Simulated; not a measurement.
```
! title: Ca6Si5Sn (Sn on 17 % of the Si sites, one arrangement): spectral function in the small cell's zone
! method: DFT, PBEsol, plane-wave PAW, default files, scalar-relativistic
! program: unnamed code
! settings of one run: cutoff 420 eV, 4×4×4 k-mesh, Fermi-Dirac occupations, smearing width 0.05 eV, photon energies (21.2, 100, 1486.7, 5414.7, 5950) eV, gaussian fwhm 0.6 eV, lorentzian fwhm at zero 0.1 eV, lorentzian slope 0.08 eV per eV, sample temperature 20 K, light unpolarised, analyser angle 60 deg from the beam (unpolarised) or the polarisation (linear), emission gaussian fwhm 0.8 eV, DOS method Gaussian, spectral half width 0.1 eV, supercell matrix ([0, 0, 2], [1, 2, -1], [-2, -1, 1]), paw, PAW set soft 2
! cost: 2 runs, 8.7 min in all on 4 threads of Arm Neoverse N1, shared host (the runs of this entry)
! notes: The structure was built from a prototype and need not be the compound’s stable phase. At 1486.7 eV the valence spectrum has its highest listed peaks within 13 eV at 1.8 eV (mixed, Si 3p leading), 5.7 eV (Si 3s) and 9.3 eV (Si 3s), and the deeper Ca 3p line at 21.6 eV is higher still (without the spin–orbit splitting that a measurement shows). Spin–orbit coupling is left out, which matters for the heavy atoms here.
! least gap of the main run, on its meshes and path: under 0.05 eV or none
! weight of the stored levels near the edges (6 eV each way at most) held by levels of under half a state: 20 %, in 16.4 levels a point
! strongest listed peak within 13 eV of the zero, at 1486.7 eV: 1.8 eV binding, led by Si 3p
! strongest listed peak within 13 eV of the zero, at 21.2 eV: 1.4 eV binding, mostly Ca 3d*
CELL_PARAMETERS angstrom
0.00000 0.00000 7.93830
6.92953 5.44202 -3.96915
-6.92953 5.44202 3.96915
ATOMIC_POSITIONS crystal
Ca 0.61170 0.63996 0.63996
Ca 0.13830 0.63996 0.63996
Ca 0.28379 0.30112 0.97618
Ca 0.79114 0.30112 0.97618
Ca 0.46621 0.97618 0.30112
Ca 0.95886 0.97618 0.30112
Ca 0.87500 0.36012 0.36012
Ca 0.37500 0.35787 0.35787
Ca 0.54148 0.02648 0.69352
Ca 0.03972 0.03430 0.70487
Ca 0.71028 0.70487 0.03430
Ca 0.20852 0.69352 0.02648
Si 0.62178 0.93201 0.93201
Si 0.12822 0.93201 0.93201
Si 0.30245 0.59165 0.25816
Si 0.78104 0.59165 0.25816
Si 0.44755 0.25816 0.59165
Si 0.96896 0.25816 0.59165
Si 0.87500 0.06777 0.06777
Si 0.37500 0.06788 0.06788
Si 0.54283 0.73322 0.39756
Sn 0.04140 0.74555 0.41275
Sn 0.70860 0.41275 0.74555
Si 0.20717 0.39756 0.73322
```

[Logs are printed without paths, hosts, clocks, repeated set-up lines and the standing remarks that a program may print on its own settings, such as how far it seeks lower states.]

[Hosts, paths, dates, database ids (printed as entryN), source tags and the programs' standing remarks are cut or masked in the printed files.]

[Maps of the electrostatic potential energy from the program leave out the sawtooth potential of an applied field or a dipole correction, so their vacuum need not be flat; work functions include it.]
